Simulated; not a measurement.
BiN (model cell, started as zinc blende): the cell at rest. It takes space group F-43m (No. 216, cubic). Conventional cell: a = 5.480 Å, b = 5.480 Å, c = 5.480 Å, α = 90.00°, β = 90.00°, γ = 90.00°. Bi has 4 N at 2.37 Å nearest. N has 4 Bi at 2.37 Å nearest. Farther neighbours and most contacts between anions are not listed. The calculation used DFT PBEsol, scalar-relativistic, plane waves, PAW, with cutoff 420 eV, 16×16×16 k-mesh, Methfessel-Paxton occupations, smearing width 0.2 eV in one of its runs. The space group after relaxation (within 0.01 Å) is F-43m and the lattice constant a is 5.480 Å. The lattice constant b is 5.480 Å and the lattice constant c is 5.480 Å. The volume per atom is 20.6 Å³. It took 3 runs, 23 s in all on 4 threads of Arm Neoverse V1, shared host (the runs of this entry). The forces vanish by symmetry and the pressure is 0.000 GPa, within the tolerances set. The cell now holds 20.57 Å³/atom. The relaxation keeps the symmetry of its start, so it says nothing on stability against lower symmetry. The structure was built from a prototype and need not be the compound's stable phase. Spin-orbit coupling is left out, which can matter for the heavy elements here. The starting cell was built on a prototype and not taken from a measurement, so the phase need not exist.

[Hosts, paths, dates, database ids (printed as entryN), source tags and the programs' standing remarks are cut or masked in the printed files.]
